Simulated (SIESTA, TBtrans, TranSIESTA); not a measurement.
# 3 atomic layers of Ge(001) between CoSi2(001) leads (relaxed at zero bias, lead layers held): electron transport, part 3 of 4

Which level of theory is enough for the transmission of 3 atomic layers of Ge(001) between CoSi2(001) leads (relaxed at zero bias, lead layers held)? The current runs along the third cell vector; the first and last atoms are layers of the leads.

SIESTA 5.4.2, TranSIESTA 5.4.2 and TBtrans 5.4.2; PBE, numerical atomic orbitals (DZP), PseudoDojo norm-conserving files converted to PSML; other levels are named step by step (the session's first sound run).

So far, conductance (G₀): step 5 (T(E) at 0 V) 0.488. Also open channels of the lead: step 5 1.54.

## 6. Self-consistent junction, 0 V, case periodic cell

This step: PBE, numerical atomic orbitals (DZP), PseudoDojo norm-conserving files converted to PSML; periodic run of the junction (SIESTA 5.4.2).

Changed here: periodic cell. A periodic run needs no contour and no self-energies in its cycle; at zero bias it agrees with the open one where the leads screen well.

DEV.fdf reads:

```
SystemLabel DEV
NumberOfAtoms 41
NumberOfSpecies 3
%block ChemicalSpeciesLabel
  1 27 Co
  2 14 Si
  3 32 Ge
%endblock ChemicalSpeciesLabel
LatticeConstant 1.0 Ang
%block LatticeVectors
  3.818377 0.000000 0.000000
  0.000000 3.818377 0.000000
  0.000000 0.000000 38.342000
%endblock LatticeVectors
AtomicCoordinatesFormat Ang
%block AtomicCoordinatesAndAtomicSpecies
  0.000000 0.000000 0.675000 1
  1.909188 0.000000 2.025000 2
  0.000000 1.909188 2.025000 2
  1.909188 1.909188 3.375000 1
  1.909188 0.000000 4.725000 2
  0.000000 1.909188 4.725000 2
  0.000000 0.000000 6.075000 1
  1.909188 0.000000 7.425000 2
  0.000000 1.909188 7.425000 2
  1.909188 1.909188 8.775000 1
  1.909188 0.000000 10.125000 2
  0.000000 1.909188 10.125000 2
  -0.000000 -0.000000 11.422092 1
  1.909188 -0.000000 12.656108 2
  -0.000000 1.909188 12.679034 2
  1.909189 1.909189 14.043621 1
  1.909188 -0.000000 15.153031 2
  -0.000000 1.909188 15.305449 2
  -0.000001 -0.000000 16.914918 3
  1.909188 -0.000000 18.499307 3
  1.909187 1.909188 20.085656 3
  1.909189 -0.000000 21.861045 2
  -0.000001 1.909188 21.701229 2
  -0.000000 -0.000000 22.969974 1
  1.909189 -0.000000 24.378204 2
  0.000000 1.909188 24.352651 2
  1.909189 1.909188 25.618774 1
  1.909189 -0.000000 26.954309 2
  0.000000 1.909188 26.939335 2
  0.000000 0.000000 28.217000 1
  1.909188 0.000000 29.567000 2
  0.000000 1.909188 29.567000 2
  1.909188 1.909188 30.917000 1
  1.909188 0.000000 32.267000 2
  0.000000 1.909188 32.267000 2
  0.000000 0.000000 33.617000 1
  1.909188 0.000000 34.967000 2
  0.000000 1.909188 34.967000 2
  1.909188 1.909188 36.317000 1
  1.909188 0.000000 37.667000 2
  0.000000 1.909188 37.667000 2
%endblock AtomicCoordinatesAndAtomicSpecies
XC.Functional GGA
XC.Authors PBE
PAO.BasisSize DZP
PAO.EnergyShift 0.01 Ry
PAO.SplitNorm 0.15
Mesh.Cutoff 300 Ry
ElectronicTemperature 300 K
Spin non-polarized
MaxSCFIterations 200
SCF.MustConverge true
SCF.DM.Tolerance 0.0001
SCF.H.Tolerance 0.001 eV
SCF.Mixer.Method Pulay
SCF.Mixer.Weight 0.05
SCF.Mixer.History 10
WriteMullikenPop 1
%block kgrid.MonkhorstPack
  8 0 0 0.0
  0 8 0 0.0
  0 0 2 0.0
%endblock kgrid.MonkhorstPack
%block TS.Elecs
  Left
  Right
%endblock TS.Elecs
%block TS.Elec.Left
  HS ELEC.TSHS
  DM-init bulk
  chemical-potential Left
  semi-inf-direction -A3
  electrode-position 1
  bulk true
  Eta 0.0001 eV
  Out-of-core true
  tbt.Out-of-core false
%endblock TS.Elec.Left
%block TS.Elec.Right
  HS ELEC.TSHS
  DM-init bulk
  chemical-potential Right
  semi-inf-direction +A3
  electrode-position end -1
  bulk true
  Eta 0.0001 eV
  Out-of-core true
  tbt.Out-of-core false
%endblock TS.Elec.Right
%block TS.ChemPots
  Left
  Right
%endblock TS.ChemPots
%block TS.ChemPot.Left
  mu V/2
  contour.eq
    begin
      C-Left
      T-Left
    end
%endblock TS.ChemPot.Left
%block TS.Contour.C-Left
  part circle
  from -120.0 eV + V/2 to -10 kT + V/2
  points 40
  method g-legendre
%endblock TS.Contour.C-Left
%block TS.Contour.T-Left
  part tail
  from prev to inf
  points 10
  method g-fermi
%endblock TS.Contour.T-Left
%block TS.ChemPot.Right
  mu -V/2
  contour.eq
    begin
      C-Right
      T-Right
    end
%endblock TS.ChemPot.Right
%block TS.Contour.C-Right
  part circle
  from -120.0 eV - V/2 to -10 kT - V/2
  points 40
  method g-legendre
%endblock TS.Contour.C-Right
%block TS.Contour.T-Right
  part tail
  from prev to inf
  points 10
  method g-fermi
%endblock TS.Contour.T-Right
TS.Elecs.Neglect.Principal true
TS.Contours.Eq.Pole 2.5 eV
%block TS.Contours.nEq
  neq
%endblock TS.Contours.nEq
%block TS.Contour.nEq.neq
  part line
  from -|V|/2 - 5 kT to |V|/2 + 5 kT
  delta 0.02 eV
  method mid-rule
%endblock TS.Contour.nEq.neq
Diag.ParallelOverK true
SaveElectrostaticPotential true
DM.UseSaveDM true
SolutionMethod diagon
TS.HS.Save true
```

The run is started by

```sh
$ OMP_NUM_THREADS=1 mpirun -n 4 siesta DEV.fdf > periodic.scf0.out
```

The program printed:

```text
[...]
initatomlists: Number of atoms, orbitals, and projectors:     41   620   738
siesta: k-grid: Number of k-points = 77
Attempting to read DM from file... Failed...
InitMesh: MESH = 40 x 40 x 400 = 640000
[...]
iscf     Eharris(eV)        E_KS(eV)     FreeEng(eV)     dDmax    Ef(eV) dHmax(eV)
[...]
scf:   27   -60251.780322   -60251.780320   -60251.813098  0.000121 -4.519694  0.001215
   scf:   28   -60251.780321   -60251.780321   -60251.813098  0.000030 -4.519674  0.001331
   scf:   29   -60251.780321   -60251.780321   -60251.813099  0.000028 -4.519654  0.001167
   scf:   30   -60251.780321   -60251.780321   -60251.813099  0.000017 -4.519644  0.000816
[...]
SCF Convergence by DM+H criterion
max |DM_out - DM_in|         :     0.0000165891
max |H_out - H_in|      (eV) :     0.0008160939
SCF cycle converged after 30 iterations
siesta:         Total =  -60251.780321
siesta:         Fermi =      -4.519644
Job completed
```

The job ended after 10 min (4 MPI ranks of Arm Neoverse V1, shared host; peak memory 1.7 GiB).

Counted from each run's Fermi level, the end layer's on-site energies lie 0.059 eV from those of the bulk electrode, a step that scatters a little.

## 7. T(E) at 0 V, case periodic cell

This step: PBE, numerical atomic orbitals (DZP), PseudoDojo norm-conserving files converted to PSML; Hamiltonian of the periodic cell between leads' self-energies (TBtrans 5.4.2).

TBT.fdf reads:

```
TS.Voltage 0 eV
TBT.HS DEV.TSHS
%block TBT.k
  14 0 0 0.0
  0 14 0 0.0
  0 0 1 0.0
%endblock TBT.k
%block TBT.Contour.line
  from -0.62 eV to 0.62 eV
  delta 0.04 eV
  method mid-rule
%endblock TBT.Contour.line
TBT.T.Bulk true
TBT.DOS.Gf true
TBT.T.Eig 0
TBT.Elecs.Eta 0.0001 eV
%include DEV.fdf
```

The run is started by

```sh
$ OMP_NUM_THREADS=1 mpirun -n 4 tbtrans TBT.fdf > periodic.tbt0.out
```

The program printed:

```text
[set-up: chosen lines alone; mixer, timer, moment and ruler lines and repeats of a warning are left out throughout]
                           *  WELCOME TO TBtrans  *
reinit: Reading from file TBT.fdf
reinit: System Label: DEV
tbt: Number of transport k-points = 100
tbt: Electronic temperature (reference)             =  300.0000 K
tbt: No applied bias
tbt:           >> Electrodes <<
tbt: >> Left
tbt:   Chemical shift                               =    0.000000 eV
tbt:   Electronic temperature                       =  300.000000 K
[...]
tbt:   Electronic temperature                       =  300.000000 K
tbt:   Electrode self-energy imaginary Eta          =  0.1000E-03 eV
ts:              >> TBtrans contour <<
 Left principal cell is perfect!
 Right principal cell is perfect!
Region (17): [A]-device
  [ 13 -- 29 ]
  [ 1 -- 12 ]
  [ 13 -- 19 ]
  [ 30 -- 41 ]
  [ 21 -- 29 ]
Region (3): [TRI] device region
tbt: [memory] sum of electrode and sparse: 26.712 MB
tbt: Estimated file size of DEV.TBT.nc: 7.378 MB
[...]
Currents (ensure entire Fermi function window):
Left -> Right, V [V] / I [A]:  0.00000     V /  0.00000     A
Left -> Right, V [V] / P [W]:  0.00000     V /  0.00000     W
```

Wall time 6.8 min (4 MPI ranks); peak memory 0.29 GiB.

One spin. The transmission by energy, zero at the Fermi level:

```csv
energy (eV),transmission
-0.600,0.485
-0.560,0.540
-0.520,0.570
-0.480,0.569
-0.440,0.561
-0.400,0.573
-0.360,0.558
-0.320,0.558
-0.280,0.548
-0.240,0.525
-0.200,0.480
-0.160,0.468
-0.120,0.465
-0.080,0.461
-0.040,0.466
0.000,0.468
0.040,0.471
0.080,0.501
0.120,0.487
0.160,0.482
0.200,0.467
0.240,0.475
0.280,0.470
0.320,0.447
0.360,0.441
0.400,0.441
0.440,0.428
0.480,0.392
0.520,0.383
0.560,0.403
0.600,0.364
```

The conductance is 0.470 G0, 3.6 % under that of the case PBE, DZP. Per area that is a resistance of 0.00400 Ω µm², or 2.78 fΩ m² once the contact resistance of the lead's 1.539 channels (thermal mean) is taken off.

## 8. Self-consistent junction, 0 V, case basis SZP, periodic cell

This step: PBE, numerical atomic orbitals (SZP), PseudoDojo norm-conserving files converted to PSML; periodic run of the junction (SIESTA 5.4.2).

Changed here: basis SZP, periodic cell. A smaller basis is cheaper as a rule and a larger one more complete; the conductance shows what that is worth. The electrode was run again at this level first.

DEV.fdf, as its differences from that of step 6:

```diff
@@ -60,3 +60,3 @@
 XC.Authors PBE
-PAO.BasisSize DZP
+PAO.BasisSize SZP
 PAO.EnergyShift 0.01 Ry
```

The run is started by

```sh
$ OMP_NUM_THREADS=1 mpirun -n 4 siesta DEV.fdf > szp.scf0.out
```

The program printed:

```text
[...]
initatomlists: Number of atoms, orbitals, and projectors:     41   432   738
siesta: k-grid: Number of k-points = 77
Attempting to read DM from file... Failed...
InitMesh: MESH = 40 x 40 x 400 = 640000
[...]
iscf     Eharris(eV)        E_KS(eV)     FreeEng(eV)     dDmax    Ef(eV) dHmax(eV)
[...]
scf:   24   -60241.205278   -60241.205279   -60241.239089  0.000030 -4.466700  0.002597
   scf:   25   -60241.205277   -60241.205278   -60241.239089  0.000014 -4.466701  0.002948
   scf:   26   -60241.205277   -60241.205277   -60241.239089  0.000023 -4.466703  0.001629
   scf:   27   -60241.205276   -60241.205277   -60241.239089  0.000017 -4.466705  0.000486
[...]
SCF Convergence by DM+H criterion
max |DM_out - DM_in|         :     0.0000166555
max |H_out - H_in|      (eV) :     0.0004864363
SCF cycle converged after 27 iterations
siesta:         Total =  -60241.205277
siesta:         Fermi =      -4.466705
Job completed
```

It took 4 min on 4 MPI ranks; peak memory 1.4 GiB.

Counted from each run's Fermi level, the end layer's on-site energies lie 0.064 eV from those of the bulk electrode, a step that scatters a little. The largest force on an atom between the electrode layers is 0.50 eV/Å.

## 9. T(E) at 0 V, case basis SZP, periodic cell

This step: PBE, numerical atomic orbitals (SZP), PseudoDojo norm-conserving files converted to PSML; Hamiltonian of the periodic cell between leads' self-energies (TBtrans 5.4.2).

TBT.fdf is that of step 7.

The run is started by

```sh
$ OMP_NUM_THREADS=1 mpirun -n 4 tbtrans TBT.fdf > szp.tbt0.out
```

The program printed:

```text
[set-up: chosen lines alone; mixer, timer, moment and ruler lines and repeats of a warning are left out throughout]
                           *  WELCOME TO TBtrans  *
reinit: Reading from file TBT.fdf
reinit: System Label: DEV
tbt: Number of transport k-points = 100
tbt: Electronic temperature (reference)             =  300.0000 K
tbt: No applied bias
tbt:           >> Electrodes <<
tbt: >> Left
tbt:   Chemical shift                               =    0.000000 eV
tbt:   Electronic temperature                       =  300.000000 K
[...]
tbt:   Electronic temperature                       =  300.000000 K
tbt:   Electrode self-energy imaginary Eta          =  0.1000E-03 eV
ts:              >> TBtrans contour <<
 Left principal cell is perfect!
 Right principal cell is perfect!
Region (17): [A]-device
  [ 13 -- 29 ]
  [ 1 -- 12 ]
  [ 13 -- 19 ]
  [ 30 -- 41 ]
  [ 21 -- 29 ]
Region (3): [TRI] device region
tbt: [memory] sum of electrode and sparse: 17.536 MB
tbt: Estimated file size of DEV.TBT.nc: 5.153 MB
[...]
Currents (ensure entire Fermi function window):
Left -> Right, V [V] / I [A]:  0.00000     V /  0.00000     A
Left -> Right, V [V] / P [W]:  0.00000     V /  0.00000     W
```

The job ended after 2.4 min (4 MPI ranks; peak memory 0.25 GiB).

One spin. Table of transmission by energy, zero at the Fermi level:

```csv
energy (eV),transmission
-0.600,0.462
-0.560,0.452
-0.520,0.527
-0.480,0.564
-0.440,0.559
-0.400,0.565
-0.360,0.544
-0.320,0.540
-0.280,0.546
-0.240,0.522
-0.200,0.493
-0.160,0.461
-0.120,0.463
-0.080,0.460
-0.040,0.456
0.000,0.459
0.040,0.465
0.080,0.464
0.120,0.456
0.160,0.455
0.200,0.453
0.240,0.438
0.280,0.448
0.320,0.427
0.360,0.414
0.400,0.419
0.440,0.407
0.480,0.363
0.520,0.361
0.560,0.381
0.600,0.345
```

The conductance is 0.460 G0, 5.7 % under that of the case PBE, DZP. Per area that is a resistance of 0.00409 Ω µm², or 2.84 fΩ m² once the contact resistance of the lead's 1.511 channels (thermal mean) is taken off.

## 10. Self-consistent junction, 0 V, case functional LDA, periodic cell

This step: LDA, numerical atomic orbitals (DZP), PseudoDojo norm-conserving files converted to PSML; periodic run of the junction (SIESTA 5.4.2).

Changed here: functional LDA, periodic cell. The functional moves the levels of the channel against the Fermi level. The electrode was run again at this level first.

DEV.fdf, as its differences from that of step 8:

```diff
@@ -58,5 +58,5 @@
 %endblock AtomicCoordinatesAndAtomicSpecies
-XC.Functional GGA
-XC.Authors PBE
-PAO.BasisSize SZP
+XC.Functional LDA
+XC.Authors PW92
+PAO.BasisSize DZP
 PAO.EnergyShift 0.01 Ry
```

The run is started by

```sh
$ OMP_NUM_THREADS=1 mpirun -n 4 siesta DEV.fdf > lda.scf0.out
```

The program printed:

```text
[...]
initatomlists: Number of atoms, orbitals, and projectors:     41   620   738
siesta: k-grid: Number of k-points = 77
Attempting to read DM from file... Failed...
InitMesh: MESH = 40 x 40 x 400 = 640000
[...]
iscf     Eharris(eV)        E_KS(eV)     FreeEng(eV)     dDmax    Ef(eV) dHmax(eV)
[...]
scf:   25   -60205.505550   -60205.505550   -60205.538059  0.000062 -4.773787  0.004389
   scf:   26   -60205.505550   -60205.505550   -60205.538059  0.000092 -4.773781  0.003148
   scf:   27   -60205.505551   -60205.505551   -60205.538060  0.000103 -4.773777  0.001780
   scf:   28   -60205.505552   -60205.505551   -60205.538060  0.000055 -4.773782  0.000720
[...]
SCF Convergence by DM+H criterion
max |DM_out - DM_in|         :     0.0000552872
max |H_out - H_in|      (eV) :     0.0007195041
SCF cycle converged after 28 iterations
siesta:         Total =  -60205.505551
siesta:         Fermi =      -4.773782
Job completed
```

The job ended after 10 min (4 MPI ranks; peak memory 1.7 GiB).

Counted from each run's Fermi level, the end layer's on-site energies lie 0.058 eV from those of the bulk electrode, a step that scatters a little. The largest force on an atom between the electrode layers is 0.32 eV/Å.

## 11. T(E) at 0 V, case functional LDA, periodic cell

This step: LDA, numerical atomic orbitals (DZP), PseudoDojo norm-conserving files converted to PSML; Hamiltonian of the periodic cell between leads' self-energies (TBtrans 5.4.2).

TBT.fdf is that of step 9.

The run is started by

```sh
$ OMP_NUM_THREADS=1 mpirun -n 4 tbtrans TBT.fdf > lda.tbt0.out
```

The program printed:

```text
[set-up: chosen lines alone; mixer, timer, moment and ruler lines and repeats of a warning are left out throughout]
                           *  WELCOME TO TBtrans  *
reinit: Reading from file TBT.fdf
reinit: System Label: DEV
tbt: Number of transport k-points = 100
tbt: Electronic temperature (reference)             =  300.0000 K
tbt: No applied bias
tbt:           >> Electrodes <<
tbt: >> Left
tbt:   Chemical shift                               =    0.000000 eV
tbt:   Electronic temperature                       =  300.000000 K
[...]
tbt:   Electronic temperature                       =  300.000000 K
tbt:   Electrode self-energy imaginary Eta          =  0.1000E-03 eV
ts:              >> TBtrans contour <<
 Left principal cell is perfect!
 Right principal cell is perfect!
Region (17): [A]-device
  [ 13 -- 29 ]
  [ 1 -- 12 ]
  [ 13 -- 19 ]
  [ 30 -- 41 ]
  [ 21 -- 29 ]
Region (3): [TRI] device region
tbt: [memory] sum of electrode and sparse: 26.629 MB
tbt: Estimated file size of DEV.TBT.nc: 7.378 MB
[...]
Currents (ensure entire Fermi function window):
Left -> Right, V [V] / I [A]:  0.00000     V /  0.00000     A
Left -> Right, V [V] / P [W]:  0.00000     V /  0.00000     W
```

The job ended after 7 min (4 MPI ranks; peak memory 0.29 GiB).

One spin. The transmission by energy, zero at the Fermi level:

```csv
energy (eV),transmission
-0.600,0.492
-0.560,0.550
-0.520,0.583
-0.480,0.580
-0.440,0.574
-0.400,0.586
-0.360,0.576
-0.320,0.569
-0.280,0.559
-0.240,0.532
-0.200,0.493
-0.160,0.481
-0.120,0.476
-0.080,0.470
-0.040,0.477
0.000,0.477
0.040,0.487
0.080,0.509
0.120,0.497
0.160,0.490
0.200,0.474
0.240,0.484
0.280,0.491
0.320,0.457
0.360,0.448
0.400,0.448
0.440,0.420
0.480,0.397
0.520,0.407
0.560,0.402
0.600,0.366
```

The conductance is 0.481 G0, 1.3 % under that of the case PBE, DZP. Per area that is a resistance of 0.00391 Ω µm², or 2.70 fΩ m² once the contact resistance of the lead's 1.551 channels (thermal mean) is taken off.

(Part 3 of 4 ends here.)

[Logs are printed without paths, hosts, clocks, repeated set-up lines and the standing remarks that a program may print on its own settings, such as how far it seeks lower states.]

[Hosts, paths, dates, database ids (printed as entryN), source tags and the programs' standing remarks are cut or masked in the printed files.]

[The hand estimate by Mott's formula is printed only where it lies within 25 % of the full integral.]
